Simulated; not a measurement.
# Ionisation potential and electron affinity of Ge3H2 (hydrogen-terminated (110) film, 3 layers)

Aim: where the band edges of Ge3H2 (hydrogen-terminated (110) film, 3 layers) lie below the vacuum, level by level.

Program: an electronic-structure code. Level of theory: density functionals and G0W0, plane waves, PAW, Coulomb interaction cut off across the vacuum. Results are calculated unless marked as measured.

**1. The structure**

The cell holds 10 atoms: 6 Ge and 4 H. Cell: a = 4.001 Å, b = 5.658 Å, c = 36.100 Å, α = 90.0°, β = 90.0°, γ = 90.0°. It derives from Ge. Vacuum lies along c.

The structure was relaxed with PBEsol (ions only). The runs that relaxed it are not among those shown. The Coulomb interaction is cut off across the vacuum.

**2. PBEsol, 6×4×1 mesh**

Levels along a band path, at the cheap level, show where the edges lie and whether the meshes to come will hold them.

This step: DFT, PBEsol, plane waves, PAW; PAW set soft_1.

The input, input.yaml:

```yaml
crystal:
  lattice:
    - [4.000810168, 0.0, 0.0]
    - [0.0, 5.658, 0.0]
    - [0.0, 0.0, 36.1]
  atoms:
    - { symbol: Ge, position: [0.0, 0.0028933732, 0.4454476019] }
    - { symbol: Ge, position: [0.0, 0.7498390327, 0.5] }
    - { symbol: Ge, position: [0.5, 0.5001609673, 0.5] }
    - { symbol: Ge, position: [0.5, 0.2471066268, 0.4454476019] }
    - { symbol: Ge, position: [0.0, 0.0028933732, 0.5545523981] }
    - { symbol: Ge, position: [0.5, 0.2471066268, 0.5545523981] }
    - { symbol: H, position: [0.0, 0.8434685722, 0.4104954559] }
    - { symbol: H, position: [0.5, 0.4065314278, 0.4104954559] }
    - { symbol: H, position: [0.0, 0.8434685722, 0.5895045441] }
    - { symbol: H, position: [0.5, 0.4065314278, 0.5895045441] }
  periodic: [true, true, false]
kpoints:
  mp_grid: { grid: [6, 4, 1] }
  band_path:
    path: [[0, 0, 0], [0.5, 0, 0], [0.5, 0.5, 0], [0, 0.5, 0], [0, 0, 0]]
    npoints: 10
hamiltonian:
  xc: pbesol
  pseudopotentials: { kind: paw, paw: { folder: soft_1 }, xc_functional: pbe }
scf:
  occupations: { method: fermi_dirac, width: 0.02 }
  n_extra_bands: 7
output:
  eigenvalues: true
  write_density: true
  write_potential: true
  elf: true
  volumetric_format: npy
```

Started as:

```
> dft run input.yaml --threads 3 --pin off --max-ram 92160MiB --backend cuda --events-out ev --progress --plain --runs-dir out --devices 1 --max-vram 13GiB
```

Numbers of over 12 decimals in the logs are rounded to 6 here.

Log:

```text
scf.n_extra_bands = 7 over 44 filled bands (N_el = 88.0): the run solves 51 bands
GPUs: using 1 of 1 available (devices: 1).
Engine: dft, x86_64-unknown-linux-gnu
Pseudopotentials: kind: paw
Pseudopotential: Ge, paw, valence charge 14, recommended cutoff 420 eV (normal), soft_1/Ge.paw
Pseudopotential: H, paw, valence charge 1, recommended cutoff 420 eV (normal), soft_1/H.paw
Functional definition: PBEsol
  exchange = pbesol_x
  correlation = pbesol_c
device memory: the entry about to start is reckoned to put 6.6 GiB on a device that reports 55.1 GiB free (of which the cap on the GPU budget leaves the run 13.0 GiB)
GPU FFT provider: cuFFT
GPU libraries: cuBLAS 13.8.2, cuFFT 12.4.0, cuSOLVER 12.3.4
Crystal: 10 atoms, lattice volume = 817.181 Å³
Basis set: ecut = 420 eV, 16051 PW (Γ)
Bands: 51, of which v1, the nominal top of the filled ones, is band 44 counted from 1 (43 counted from 0)
Symmetry: 8 space group operations
Space group: Pmma (ITA 51), of the structure as read, at distance tolerance 9.3e-5 Å
k-points: 12 of 24
Non-local potential: Ge, projectors of the file, l = 0: 2, l = 1: 2, l = 2: 3, l = 3: 1
Non-local potential: H, projectors of the file, l = 0: 2, l = 1: 1
PAW form: soft (Blöchl's): semilocal exchange-correlation on the pseudo side does not see the compensation charge
PAW frozen core: Ge, regenerated for the run's functional, and the local potential with it (the file was generated under x = pbe(κ = 0.804, μ = 0.219515), c = pbe(β = 0.066725))
PAW one-centre angular grid: Ge, 590 points (default); XC on 64 Gauss nodes
PAW one-centre angular grid: H, 110 points (default); XC on 64 Gauss nodes
Initial density: superposition of atomic densities (neutral atoms: chi_scale 0, normalization atom)
Initial wavefunctions: pseudopotential atomic-orbital guess
GPU buffer pool allocated for 262440 grid points (all kernels)
GPU transforms: local potential and band sums: pruned to the plane-wave sphere, on 27×40×243
Functional: x = pbesol(κ = 0.804, μ = 0.123457), c = pbesol(β = 0.046)
SCF iter   1: F=—  HF=-25583.536147 eV  |F-HF|=—  |Δ(HF+E_count)|=         —  Δρ=2.33e-2  dr2=3.74e0  ethr=3.10e-3  ⟨swp⟩=11.1  Hψ=2787  notcnv=0
preconditioner: auto → Resta (q_TF=auto, 1.882 Å⁻¹)  ε∞=1.3  [insulator: Δε(μ)=1.253 eV  Ē_g=21.376 eV  σ=0.020 eV  W_gap=1.00  n_scr=76 (ndim 8)  ℏωp=12.2 eV  f_vac=0.748  D(μ)=0.00/eV (n_scr^D=0)  ε∞_Penn≈1.3  vacuum switching on, ρ_ref=3.3e-2 e/Å³]
SCF iter   2: F=—  HF=-25582.649265 eV  |F-HF|=—  |Δ(HF+E_count)|=   8.87e-1  Δρ=1.01e-2  dr2=7.01e-1  ethr=3.10e-3  ⟨swp⟩=3.0  Hψ=912  notcnv=0  defer=28
SCF iter   3: F=—  HF=-25582.510172 eV  |F-HF|=—  |Δ(HF+E_count)|=   1.39e-1  Δρ=1.75e-3  dr2=1.08e-1  ethr=7.97e-4  ⟨swp⟩=4.4  Hψ=895  notcnv=0  defer=28
SCF iter   4: F=—  HF=-25582.485547 eV  |F-HF|=—  |Δ(HF+E_count)|=   2.46e-2  Δρ=8.91e-4  dr2=5.07e-3  ethr=1.23e-4  ⟨swp⟩=4.2  Hψ=1009  notcnv=0  defer=28
SCF iter   5: F=—  HF=-25582.485608 eV  |F-HF|=—  |Δ(HF+E_count)|=   6.19e-5  Δρ=2.27e-4  dr2=4.30e-4  ethr=5.76e-6  ⟨swp⟩=3.2  Hψ=957  notcnv=0  defer=29
SCF iter   6: F=—  HF=-25582.485641 eV  |F-HF|=—  |Δ(HF+E_count)|=   3.23e-5  Δρ=4.17e-5  dr2=1.45e-5  ethr=4.88e-7  ⟨swp⟩=3.7  Hψ=1297  notcnv=0  defer=29
SCF iter   7: F=—  HF=-25582.485872 eV  |F-HF|=—  |Δ(HF+E_count)|=   2.31e-4  Δρ=1.42e-5  dr2=1.22e-6  ethr=1.65e-8  ⟨swp⟩=2.7  Hψ=1135  notcnv=0  defer=29
SCF iter   8: F=—  HF=-25582.485872 eV  |F-HF|=—  |Δ(HF+E_count)|=   2.38e-7  Δρ=5.39e-6  dr2=1.75e-7  ethr=1.39e-9  ⟨swp⟩=2.6  Hψ=1130  notcnv=0  defer=29
SCF iter   9: F=-25582.485873 eV  HF=-25582.485873 eV  |F-HF|=9.52e-9  |Δ(HF+E_count)|=   1.95e-7  Δρ=1.12e-6  dr2=9.06e-9  ethr=1.14e-10  ⟨swp⟩=15.9  Hψ=2620  notcnv=0
SCF 1 converged in 9 iterations: F = -25582.485873 eV  dr2 = 9.06e-9
[...]
device memory: the entry about to start is reckoned to put 4.9 GiB on a device that reports 54.9 GiB free (of which the cap on the GPU budget leaves the run 13.0 GiB)
NSCF: frozen V_eff on 41 k-points
WARN: The output density's exchange-correlation potential varies sharply where the density is thin. Do not read a vacuum level from v_tot or v_xc, or from such a field of the output density. On a cell that repeats whose density bears no net charge and no dipole along the vacuum's axis use v_es (v_loc + v_h of the components); under efield.dipole_correction with no amplitude use v_es + v_field, which holds any externa [...]
SCF converged after 9 iterations
Free energy (F): -25582.485873 eV
Harris-Foulkes:  -25582.485873 eV  (|F-HF|=9.52e-9)
Internal energy: -25582.485873 eV  (E = F + TS)
E sigma→0 (E₀):  -25582.485873 eV
Fermi energy:    -3.931707 eV
--- Per-component energies (eV) ---
  E_band       = -2000.163801
  E_kinetic    = 607.734019
  E_local      = -230896.778590  (includes V_loc(G=0)·N_el)
  E_nonlocal   = 1323.610738
  E_hartree    = 114580.471549
  E_xc         = -458.579784
  E_vxc        = -432.692889  (∫ρ·V_xc dr)
  E_paw        = -11842.195997  (= ΣΔE_a)
  E_vpaw       = -1762.967087  (= ΣTr[D̂ρ^β])
  E_aug_tail   = -0.003477  (compensation charges beyond the density's cutoff)
  E_ewald      = 101097.748044
  E_core_change = 5.507627  (= ΣΔE_core)
  E_smearing   = -0.000000  (= −TS)
  E_closure    = 0.000000  (closes the sum)
  Σ components = -25582.485873   (vs F -25582.485873, Δ=0.00e0)
--- Band table (eV; the first three rows and the last of 12) ---
  k-point 0: bands = [... 40 lower, -5.9050, -5.6437, -5.5891, -4.5024, -3.0426, -2.6541, -2.2181, -1.9479 (-1.9479°), ... 3 higher]
  k-point 1: bands = [... 40 lower, -6.0218, -5.7127, -5.6071, -5.0143, -3.0594, -2.8969, -2.6752, -1.5840 (-1.5840°), ... 3 higher]
  k-point 2: bands = [... 40 lower, -5.9429, -5.8463, -5.6789, -5.5690, -3.3610, -2.9132, -2.6054, -1.3785, ... 3 higher]
  k-point 11: bands = [... 40 lower, -6.8340, -6.8340, -6.3989, -6.3989, -2.3335, -2.3335, -0.6455, -0.6455, ... 3 higher]
  ° read free of the cell's end (the report's vacuum.weakly_bound_levels)
```

It took 20 s on 1 × NVIDIA H100 80GB HBM3 (shared by 6 runs) with 3 threads of AMD EPYC 7R13 (Zen 3), shared host; peak memory 1.2 GiB.

Numbers from this step:

| Quantity | Value |
| --- | --- |
| filled bands | 44 |
| gap | 1.141 eV |
| valence top at | Γ |
| conduction bottom at | Y |
| least direct gap | 1.460 eV |
| cell height | 36.1 Å |
| thickness between outer atoms | 6.462 Å |
| ionisation potential (top face) | 4.503 eV |
| electron affinity (top face) | 3.361 eV |

The gap is indirect, with the least direct gap 0.32 eV higher.

Planar mean of the electrostatic potential energy against height above the sheet's middle:

height above the sheet's middle (Å), planar mean of the electrostatic potential energy (eV) and a bar from the least value:
```
       -7       0.00 ##############################
       -6       0.00 ##############################
       -5      -0.02 ##############################
       -4      -0.39 #############################
       -3      -3.61 ##################
       -2      -8.79 
       -1      -4.86 ##############
        0      -8.91 
        1      -4.86 ##############
        2      -8.79 
        3      -3.61 ##################
        4      -0.39 #############################
        5      -0.02 ##############################
        6       0.00 ##############################
        7       0.00 ##############################
```

**3. HSE06, 6×4×1 mesh**

HSE06 mixes in a quarter of exact exchange at short range. Exchange couples all pairs of k points, which makes a full band path dear, so levels are read on the mesh and at chosen points.

This step: DFT, HSE06, plane waves, PAW; PAW set soft_1.

Changes to input.yaml since step 2:

```diff
@@ -20,9 +20,9 @@
   band_path:
-    path: [[0, 0, 0], [0.5, 0, 0], [0.5, 0.5, 0], [0, 0.5, 0], [0, 0, 0]]
-    npoints: 10
+    path: [[0.0, 0.0, 0.0], [0.5, 0.0, 0.0], [0.5, 0.5, 0.0], [0.0, 0.5, 0.0]]
+    npoints: 1
 hamiltonian:
-  xc: pbesol
-  pseudopotentials: { kind: paw, paw: { folder: soft_1 }, xc_functional: pbe }
+  xc: hse06
+  pseudopotentials: { kind: paw, paw: { folder: soft_1 } }
 scf:
-  occupations: { method: fermi_dirac, width: 0.02 }
+  occupations: { method: fixed }
   n_extra_bands: 7
@@ -30,5 +30 @@
   eigenvalues: true
-  write_density: true
-  write_potential: true
-  elf: true
-  volumetric_format: npy
```

Log:

```text
[...]
GPUs: using 1 of 1 available (devices: 1).
[...]
davidson cushion auto → on  (no smearing: the cushion is to keep the highest requested band from converging to the state above it; pin scf.eigensolver.cushion to override)
[...]
GPU FFT provider: cuFFT
GPU libraries: cuBLAS 13.8.2, cuFFT 12.4.0, cuSOLVER 12.3.4
Crystal: 10 atoms, lattice volume = 817.181 Å³
Basis set: ecut = 420 eV, 16051 PW (Γ)
Bands: 51, of which v1, the nominal top of the filled ones, is band 44 counted from 1 (43 counted from 0)
Symmetry: 8 space group operations
[...]
k-points: 12 of 24
[...]
GPU buffer pool allocated for 262440 grid points (all kernels)
[...]
iter 1 solved again at ethr=4.35e-3 eV; its pass at ethr=1.00e-1 eV (dr2=3.83e0 eV) is discarded
[...]
NSCF: frozen V_eff on 4 k-points
hybrid SCF converged: 2 outer / 10 inner (+6 warm-up), last move |dexx| = 2.64e-6 eV, tail = 1.31e-7 eV
Stability not checked: this state was not tested for a lower state beside it, because the functional holds exact exchange (a hybrid, or Hartree-Fock), whose exchange loop this test does not read (fock_operator; see scf.lower_state_search)
Free energy (F): -25837.944640 eV
Frozen-core exchange: fock
[...]
Internal energy: -25837.944640 eV  (E = F + TS)
E sigma→0 (E₀):  -25837.944640 eV
Fermi energy:    -4.867850 eV
[...]
--- Band table (eV; the first three rows and the last of 12) ---
  k-point 0: bands = [... 40 lower, -6.4922, -6.1043, -6.0396, -4.8679, -2.7440, -2.1483, -1.8153, -1.6377, ... 3 higher]
  k-point 1: bands = [... 40 lower, -6.5415, -6.2124, -6.0675, -5.4120, -2.6569, -2.5790, -2.2843, -1.2447, ... 3 higher]
  k-point 2: bands = [... 40 lower, -6.4264, -6.3184, -6.1523, -6.0296, -2.9632, -2.5913, -2.2761, -0.9776, ... 3 higher]
  k-point 11: bands = [... 40 lower, -7.4504, -7.4504, -6.9208, -6.9208, -1.9033, -1.9033, -0.2668, -0.2668, ... 3 higher]
  the weakly bound empty levels are not read free of the cell's end (exact_exchange)
```

Run time: 61 s. Hardware: 1 × NVIDIA H100 80GB HBM3 (shared by 6 runs) with 3 threads; peak memory 2.1 GiB; 70 s of CPU time.

Numbers from this step:

```yaml
gap: 1.905 eV
valence_top_at: Γ
conduction_bottom_at: Y
least_direct_gap: 2.124 eV
cell_height: 36.1 Å
thickness_between_outer_atoms: 6.462 Å
ionisation_potential_top_face: 4.868 eV
electron_affinity_top_face: 2.964 eV
exact_exchange_fraction: 0.25
```

The gap stands +0.76 eV against PBEsol.

**4. G0W0@PBEsol, 531 bands, 4×4×1 mesh**

G0W0 replaces the xc potential by the self-energy, built once from these orbitals. Only a window of levels is corrected, while the sums run over the empty bands that the input names. This step takes PAW set soft_1 files.

This step: G0W0 on PBEsol, plane waves, PAW; PAW set soft_1.

Changes to input.yaml since step 3:

```diff
@@ -18,13 +18,13 @@
 kpoints:
-  mp_grid: { grid: [6, 4, 1] }
-  band_path:
-    path: [[0.0, 0.0, 0.0], [0.5, 0.0, 0.0], [0.5, 0.5, 0.0], [0.0, 0.5, 0.0]]
-    npoints: 1
+  mp_grid: { grid: [4, 4, 1] }
 hamiltonian:
-  xc: hse06
-  pseudopotentials: { kind: paw, paw: { folder: soft_1 } }
+  xc: pbesol
+  pseudopotentials: { kind: paw, paw: { folder: soft_1 }, xc_functional: pbe }
 scf:
   occupations: { method: fixed }
-  n_extra_bands: 7
-output:
-  eigenvalues: true
+gw:
+  n_empty_bands: 487
+  ecut_chi: 41
+  qp_bands: [v3, c3]
+  qp_kpoints: band_edges
+  screening: { model: contour_deformation }
```

Log:

```text
GPUs: using 1 of 1 available (devices: 1).
[...]
GPU FFT provider: cuFFT
GPU libraries: cuBLAS 13.8.2, cuFFT 12.4.0, cuSOLVER 12.3.4
Crystal: 10 atoms, lattice volume = 817.181 Å³
Basis set: ecut = 420 eV, 16051 PW (Γ)
Bands: 54, of which v1, the nominal top of the filled ones, is band 44 counted from 1 (43 counted from 0)
Symmetry: 8 space group operations
[...]
k-points: 9 of 16
[...]
1    43     -5.5921   -15.4337     1.5802   -13.6140  0.7360    -5.8334    -5.8316  root
[...]
7    44     -6.7459   -15.0538     1.9714   -12.7124  0.7262    -7.1206    -7.1159  root
     7    45     -2.4991    -7.5542    -3.3029   -11.5127  0.7556    -1.8291    -1.8435  root
     7    46     -2.4991    -7.5542    -3.3029   -11.5127  0.7556    -1.8291    -1.8435  root
     7    47     -1.6906    -7.0966    -3.5397   -11.2532  0.7483    -1.0598    -1.0737  root
[key lines of the parts left out:]
SCF converged after 9 iterations
Free energy (F): -25582.372626 eV
Fermi energy:    -4.485476 eV
```

Wall time 37 s (1 × NVIDIA H100 80GB HBM3 (shared by 6 runs) with 3 threads); peak memory 3.2 GiB; 57 s of CPU time.

Numbers from this step:

```yaml
bands_summed: 531
plane_waves_in_the_screening_matrix: 457
g0w0_gap_on_the_mesh: 2.088 eV
k_of_the_valence_top: 0, 0, 0
k_of_the_conduction_bottom: 0, -0.5, 0
starting_gap_on_the_mesh: 1.134 eV
least_direct_g0w0_gap_on_the_computed_points: 2.167 eV
```

The gap on the mesh goes from 1.13 eV to 2.09 eV, a correction of +0.95 eV. Between the two edge states, bare exchange in place of the xc potential would open the gap by 5.24 eV, and correlation takes back 4.28 eV.

**5. G0W0@PBEsol, 1249 bands, 4×4×1 mesh**

Another rung: the empty bands reach about as high as the screening cutoff, so the two stay in balance.

Changes to input.yaml since step 4:

```diff
@@ -24,5 +24,6 @@
   occupations: { method: fixed }
+  convergence: { dr2_threshold: 1.0e-10 }
 gw:
-  n_empty_bands: 487
-  ecut_chi: 41
+  n_empty_bands: 1205
+  ecut_chi: 75.0
   qp_bands: [v3, c3]
```

Log:

```text
GPUs: using 1 of 1 available (devices: 1).
[...]
GPU FFT provider: cuFFT
GPU libraries: cuBLAS 13.8.2, cuFFT 12.4.0, cuSOLVER 12.3.4
Crystal: 10 atoms, lattice volume = 817.181 Å³
Basis set: ecut = 420 eV, 16051 PW (Γ)
Bands: 54, of which v1, the nominal top of the filled ones, is band 44 counted from 1 (43 counted from 0)
Symmetry: 8 space group operations
[...]
k-points: 9 of 16
[...]
1    43     -5.5920   -15.4337     1.2618   -13.6140  0.7337    -6.1603    -6.1499  root
[...]
7    44     -6.7459   -15.0538     1.7023   -12.7124  0.7235    -7.4005    -7.3850  root
     7    45     -2.4991    -7.5542    -3.4851   -11.5127  0.7548    -2.0188    -2.0257  root
     7    46     -2.4991    -7.5542    -3.4851   -11.5127  0.7548    -2.0188    -2.0257  root
     7    47     -1.6906    -7.0966    -3.7127   -11.2532  0.7485    -1.2394    -1.2467  root
[key lines of the parts left out:]
SCF converged after 11 iterations
Free energy (F): -25582.372626 eV
Fermi energy:    -4.485421 eV
```

The job ended after 97 s (1 × NVIDIA H100 80GB HBM3 (shared by 6 runs) with 3 threads; peak memory 6.7 GiB; 2.6 min of CPU time).

Numbers from this step:

```
bands summed                                 : 1249
plane waves in the screening matrix          : 1165
G0W0 gap on the mesh                         : 2.207 eV
k of the valence top                         : 0, 0, 0
k of the conduction bottom                   : 0, -0.5, 0
starting gap on the mesh                     : 1.134 eV
least direct G0W0 gap on the computed points : 2.349 eV
```

Against the run with 4×4×1 mesh, 487 empty bands, screening to 41 eV, PAW set soft_1 files, the gap moves by +0.12 eV.

**6. Edges on one scale**

Energies in eV below the vacuum level of the top face. Times are wall times on 1 × NVIDIA H100 80GB HBM3 (shared by 6 runs) with 3 threads of AMD EPYC 7R13 (Zen 3), shared host, good to a factor of about two.

| level | mesh | ionisation potential | electron affinity | difference | time |
| --- | --- | --- | --- | --- | --- |
| PBEsol | 6×4×1 | 4.50 | 3.36 | 1.14 | 20 s |
| HSE06 | 6×4×1 | 4.87 | 2.96 | 1.90 | 61 s |
| G0W0@PBEsol, 531 bands | 4×4×1 | 4.61 | 2.52 | 2.09 | 37 s |
| G0W0@PBEsol, 1249 bands | 4×4×1 | 4.96 | 2.75 | 2.21 | 97 s |

**7. Outcome**

```
PBEsol                                            : IP 4.50 eV, EA 3.36 eV
HSE06                                             : IP 4.87 eV, EA 2.96 eV
G0W0@PBEsol, 1249 bands (short of the band limit) : IP 4.96 eV, EA 2.75 eV
estimated G0W0 limit                              : IP 5.22 eV, EA 2.92 eV
known limits                                      : not at the basis limit; coarse mesh for a sheet; no spin-orbit coupling
```

**Reading.** From 531 to 1249 bands the ionisation potential grows by +0.35 eV while the gap changes by +0.12 eV. A line in one over the bands estimates limits of 5.22 eV and 2.92 eV. Against PBEsol, G0W0 at that limit moves the valence edge by −0.71 eV and the conduction edge by +0.44 eV. Absolute G0W0 levels, the valence edge above all, usually converge more slowly with bands than the gap, and all values hold for this one mesh. In a film the band edges may be surface states, so its gap need not approach the bulk's. At these cutoffs the gaps of films stand short of the band limit, often by tenths of an eV, while the trend with thickness is less touched. The mesh in the plane is coarse for a sheet; gap and any exciton binding can still move on denser ones. The many-body steps are scalar-relativistic: spin-orbit coupling is not in them.

[Paths, hosts, dates, memory and timing lines, banners, echoed tables and standing remarks are left out of the program output.]

[Logs are printed without paths, hosts, clocks, repeated set-up lines and the standing remarks that a program may print on its own settings, such as how far it seeks lower states.]

[Runs of the session that timed out or met a known fault of the program may be left out.]

[Cells called generated may have been cut or substituted from an entry of the Crystallography Open Database or the Materials Project.]

[Hosts, paths, dates, database ids (printed as entryN), source tags and the programs' standing remarks are cut or masked in the printed files.]
